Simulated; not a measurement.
## Al2O2 monolayer: gap against applied field, fitted and tested on a withheld row

System: Al2O2 monolayer, 2 O and 2 Al in the cell. Cell as run: a = 2.952, b = 2.952, c = 21.940 Å, angles 90.0, 90.0, 120.0°, 4 atoms. From the study “Al2O2 monolayer in a perpendicular field”.

Method: plane-wave DFT, PBE-D3(BJ), built-in PAW; response to a field along the normal, atoms held. Semilocal functionals give gaps that are too small, and excitons are not included.

The smaller of the gaps on the path and on the k-mesh, counted as 0 under 0.03 eV.

Results; the value marked ? is withheld:

```csv
applied field (V/Å),gap (eV)
-0.3,1.2734
-0.1,1.2739
0,?
0.1,1.2739
0.5,1.2723
```

Choose a law, fit it, and give the withheld gap (applied field = 0 V/Å).

**Law.** A field shifts band edges to first order where they sit on different layers and to second order through mixing, so the gap is fitted as a parabola in the field. In symbols, E_g = c0 + c1 F + c2 F², with gap in eV.

**Fit.** Least squares on 4 rows gives c0 = 1.27397, c1 = -6.3636e-5 and c2 = -0.0065341.

```csv
applied field (V/Å),computed,fit,computed − fit
-0.3,1.2734,1.27340,0.00000
-0.1,1.2739,1.27391,-0.00001
0.1,1.2739,1.27390,0.00000
0.5,1.2723,1.27230,0.00000
```

The linear term is -6.4e-5 eV per V/Å and the quadratic one -0.00653 eV per (V/Å)².

**Prediction.** At applied field = 0 V/Å the law predicts 1.27397 eV. The computed value is 1.2740 eV, within one unit of its last digit of the prediction. The row lies between fitted rows, so this is an interpolation.

Measured cost of this study's runs, whether or not they are used above (PBE-D3(BJ), AlO, 4 atoms, k-mesh 18×18×1, cutoff 420 eV), all on 2 threads of Arm Neoverse N1, shared host:

| run | runs | wall time |
| --- | --- | --- |
| SCF, bands and DOS | 2 | 51 to 54 s each |
| SCF and bands | 3 | 20 s each |

[Logs are printed without paths, hosts, clocks, repeated set-up lines and the standing remarks that a program may print on its own settings, such as how far it seeks lower states.]

[Hosts, paths, dates, database ids (printed as entryN), source tags and the programs' standing remarks are cut or masked in the printed files.]

[Maps of the electrostatic potential energy from the program leave out the sawtooth potential of an applied field or a dipole correction, so their vacuum need not be flat; planar profiles and work functions include it.]
